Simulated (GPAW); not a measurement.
# CrSe2 (2H monolayer): G0W0 with GPAW, start to end, part 2 of 2

How does a plane-wave GW calculation on CrSe2 (2H monolayer) run from the first input to the gap?

GPAW 26.7.0; PBE and many-body steps on it, plane waves. Known limits of the many-body steps: not at the basis limit; no spin polarisation; d states lean on the start; no spin-orbit coupling.

So far. Step 3 (Ground state): The gap is direct, at (0.333, 0.333, 0.000). Step 4 (Empty states on the mesh, 12×12×1 mesh, 217 bands): On this mesh the gap is 0.741 eV.

## 5. Screening and self-energy, 12×12×1 mesh, 96 bands, screening to 48 eV

G0W0 replaces the xc potential by the self-energy, built once from these orbitals. Only a window of levels is corrected, while the sums run over the empty bands that the input names.

This step: G0W0 on PBE, plane waves, PAW.

run.py

```python
import json
import numpy as np
from gpaw.mpi import world
from gpaw.response.g0w0 import G0W0

gw = G0W0('full.gpw',
    filename='gw',
    kpts=[0, 9],
    bands=(7, 11),
    ecut=48,
    nbands=96,
    truncation='2D',
    integrate_gamma='sphere',
    q0_correction=True,
    frequencies={'type': 'nonlinear', 'domega0': 0.15, 'omega2': 15.0},
    eta=0.1,
    nblocksmax=True)
gw.calculate()
res = {mode: {k: v for k, v in r.items() if k != 'sigma_eskwn'}
       for mode, r in gw.all_results.items()}

if world.rank == 0:
    with open('result.json', 'w') as f:
        json.dump(res, f, default=lambda x: x.tolist())
```

Started as:

```
> mpirun -n 4 gpaw python run.py
```

Numbers of over 12 decimals in the logs are rounded to 6 here.

Output:

```text
Using integrator: PointIntegrator
NonLinearFrequencyDescriptor(from 0.000 to 57.370 eV, 149 points)
Nonperiodic BCs:  [False False  True]
Using integrator: PointIntegrator
NonLinearFrequencyDescriptor(from 0.000 to 57.370 eV, 149 points)
Nonperiodic BCs:  [False False  True]
Applying analytical 2D correction to W:
    Evaluating Gamma point contribution to W on a 15x15x1 grid
  ___  _ _ _
 |   || | | |
 | | || | | |
 |__ ||_____|
 |___|

BZ k-points: Symmetries present (total): 12

  [... matrices ...]
144 k-points: 12 x 12 x 1 Monkhorst-Pack grid + [1/24,1/24,0.000000]
19 k-points in the irreducible part of the Brillouin zone
       k-points in crystal coordinates                weights
   0:    -0.00000000   -0.00000000    0.00000000          1/144
   1:     0.08333333   -0.00000000    0.00000000          6/144
   2:     0.16666667   -0.08333333    0.00000000          6/144
   3:     0.16666667   -0.00000000    0.00000000          6/144
   4:     0.25000000   -0.08333333    0.00000000         12/144
   5:     0.25000000   -0.00000000    0.00000000          6/144
   6:     0.33333333   -0.16666667    0.00000000          6/144
   7:     0.33333333   -0.08333333    0.00000000         12/144
   8:     0.33333333   -0.00000000    0.00000000          6/144
   9:     0.33333333    0.33333333    0.00000000          2/144
          ...
  18:     0.50000000    0.50000000    0.00000000          3/144

Distributing spins, k-points and bands (1 x 2 x 4) over 1 process
Number of blocks: 4

Quasi particle states:
k-points (IBZ indices): [0, 9]
Band range: (7, 11)
  [... matrices ...]
Computational parameters:
Plane wave cut-off: 48 eV
Number of bands: 96
Coulomb cutoff: 2D
Broadening: 0.1 eV

fxc modes: GW
Kernel: RPA
Using full-frequency real axis integration
Summing all q:

Calculating screened Coulomb potential
2D Coulomb truncation
NonLinearFrequencyDescriptor(from 0.000 to 57.370 eV, 149 points)
Removing empty qpoint cache files...

Calculating chi0 body with:
    Ground state adapter containing:
    Number of spins: 1
    Number of kpoints: 144
    Number of irreducible kpoints: 19
    Number of completely occupied states: 9
    Number of partially occupied states: 9
    Occupied states memory: 2.4609375 M / cpu

    Linear response parametrization:
    q_c: [-2.0816681711721685e-17, -2.0816681711721685e-17, 0.0]
    Number of frequency points: 149
    Planewave cutoff: 48.0
    Number of bands: 96
    Number of planewaves: 95
    Broadening (eta): 0.1
    comm.size: 4
    kncomm.size: 1
    blockcomm.size: 4

    Memory estimate of potentially large arrays:
        chi0_wGG: 5.129719 M / cpu
Integrating chi0 body.

Symmetries of q_c:
    Direct symmetries (Uq -> q): 12
    Indirect symmetries (TUq -> q): 12
In total 24 allowed symmetries.

  [... matrices ...]
19 groups of equivalent kpoints. 86.805556% reduction.

Integral kind: spectral function
Integrating chi0 head and wings.

Symmetries of q_c:
    Direct symmetries (Uq -> q): 12
    Indirect symmetries (TUq -> q): 12
In total 24 allowed symmetries.

  [... matrices ...]
19 groups of equivalent kpoints. 86.805556% reduction.

Integral kind: spectral function wings

Calculating chi0 body with:
    Ground state adapter containing:
    Number of spins: 1
    Number of kpoints: 144
    Number of irreducible kpoints: 19
    Number of completely occupied states: 9
    Number of partially occupied states: 9
[... the further q-points ...]

Results:
f:      Occupation numbers
eps:     KS-eigenvalues [eV]
vxc:     KS vxc [eV]
exx:     Exact exchange [eV]
sigma:   Self-energies [eV]
dsigma:  Self-energy derivatives
Z:       Renormalization factors
qp:      QP-energies [eV]

k-point 0 (0): (-0.000, -0.000, 0.000)                GW
band       f     eps     vxc     exx   sigma  dsigma       Z      qp
                                                                   GW
   7   1.000  -0.593 -22.803 -23.349   1.361  -0.528   0.654  -0.059
   8   1.000   0.072 -22.564 -22.920   1.065  -0.575   0.635   0.522
   9   0.000   3.084 -19.606 -14.880  -3.381  -0.538   0.650   3.958
  10   0.000   3.084 -19.606 -14.880  -3.381  -0.538   0.650   3.958

k-point 1 (9): (0.333, 0.333, 0.000)                GW
band       f     eps     vxc     exx   sigma  dsigma       Z      qp
                                                                   GW
   7   1.000  -1.344 -19.037 -21.216   2.495  -0.557   0.642  -1.141
   8   1.000   0.260 -24.005 -23.444   0.370  -0.579   0.633   0.849
   9   0.000   1.001 -25.434 -20.519  -3.176  -0.622   0.616   2.073
  10   0.000   1.963 -22.984 -17.380  -3.926  -0.549   0.645   3.047
```

Run time: 2.5 min. Hardware: 4 MPI ranks of Arm Neoverse V1, shared host; peak memory 2 GiB; 10 min of CPU time.

Numbers from this step:

* G0W0 gap on the points computed: 1.224 eV
* least direct G0W0 gap on the computed points: 1.224 eV
* Z at the valence top: 0.6331
* Z at the conduction bottom: 0.6163
* starting gap on the mesh: 0.7412 eV
* k of the valence top: 0.3333, 0.3333, 0
* k of the conduction bottom: 0.3333, 0.3333, 0

The gap on the mesh goes from 0.74 eV to 1.22 eV, a correction of +0.48 eV.

Limits: finite bands, cutoff and mesh; no spin polarisation; d states lean on the start; no spin-orbit coupling. v1 is the top filled band, c1 the lowest empty one. Levels before and after the correction, in eV, zero at the valence-band top of each column:

|  | conduction bottom | valence top |
| --- | --- | --- |
| Kohn-Sham | 0.74 | 0.00 |
| G0W0 | 1.22 | 0.00 |

|  | level | energy (eV) |
| --- | --- | --- |
| Kohn-Sham | (0.333 0.333 0) v2 | -1.604 |
| Kohn-Sham | (0.333 0.333 0) v1 | 0.000 |
| Kohn-Sham | (0.333 0.333 0) c1 | 0.741 |
| Kohn-Sham | (0.333 0.333 0) c2 | 1.703 |
| G0W0 | (0.333 0.333 0) v2 | -1.990 |
| G0W0 | (0.333 0.333 0) v1 | 0.000 |
| G0W0 | (0.333 0.333 0) c1 | 1.224 |
| G0W0 | (0.333 0.333 0) c2 | 2.197 |

## 6. Where the time went

Times are wall times on 4 MPI ranks of Arm Neoverse V1, shared host, good to a factor of about two.

| step | time | share | memory (GiB) |
| --- | --- | --- | --- |
| relaxation | 52 s | 17 % | 0.92 |
| ground state | 8.2 s | 3 % | 0.68 |
| empty states on the mesh | 100 s | 32 % | 3.3 |
| screening and self-energy | 2.5 min | 48 % | 2.0 |

## 7. Results

* PBE gap: 0.74 eV, direct
* G0W0 gap on the mesh: 1.22 eV
* GW settings: 12×12×1 mesh, 96 bands, screening to 48 eV, full frequency, Hilbert transform
* known limits: not at the basis limit; no spin polarisation; d states lean on the start; no spin-orbit coupling

What this shows: G0W0 moves the gap on the mesh from 0.74 eV to 1.22 eV (+0.48 eV), with Z of 0.63 and 0.62 at the edges. Only 2 of the mesh's irreducible points were corrected, so a valley elsewhere could overtake. The dearest step here is «screening and self-energy». Against experiment, by G0W0@PBE: the gap of 1.22 eV lies +0.29 eV from the measured 0.93 eV (electronic, on MoSe2 monolayer on HOPG, 2024). The computed sheet is free-standing; a substrate or cover screens it further and lowers both gap and binding, while the exciton line moves little. The calculation has static nuclei and no excitons; a measured gap holds zero-point and thermal motion, which mostly lowers it. Bands and cutoff are finite, so the gap is not at the basis limit. The miss can reach some tenths of an eV and take either sign; the mesh is an error of its own. These stock PAW sets were not made for GW; the filled d or f shell of Se lies in the frozen core, which bears on start and correction. In the G0W0 run levels were corrected at 2 k points alone, so a gap called «on the mesh» is the least over those, and an edge elsewhere would be missed. The runs have no spin polarisation. For a closed low-spin shell that is the natural state; where a d or f shell is open it is a constraint, and the gap is then not the crystal's own. With d states at the gap, one-shot GW leans hard on its start. The many-body steps are scalar-relativistic: spin-orbit coupling is not in them.

[Paths, hosts, dates, memory and timing lines, banners, echoed tables and standing remarks are left out of the program output.]

[Logs are printed without paths, hosts, clocks, repeated set-up lines and the standing remarks that a program may print on its own settings, such as how far it seeks lower states.]

[Runs of the session that timed out or met a known fault of the program may be left out.]

[Hosts, paths, dates, database ids (printed as entryN), source tags and the programs' standing remarks are cut or masked in the printed files.]
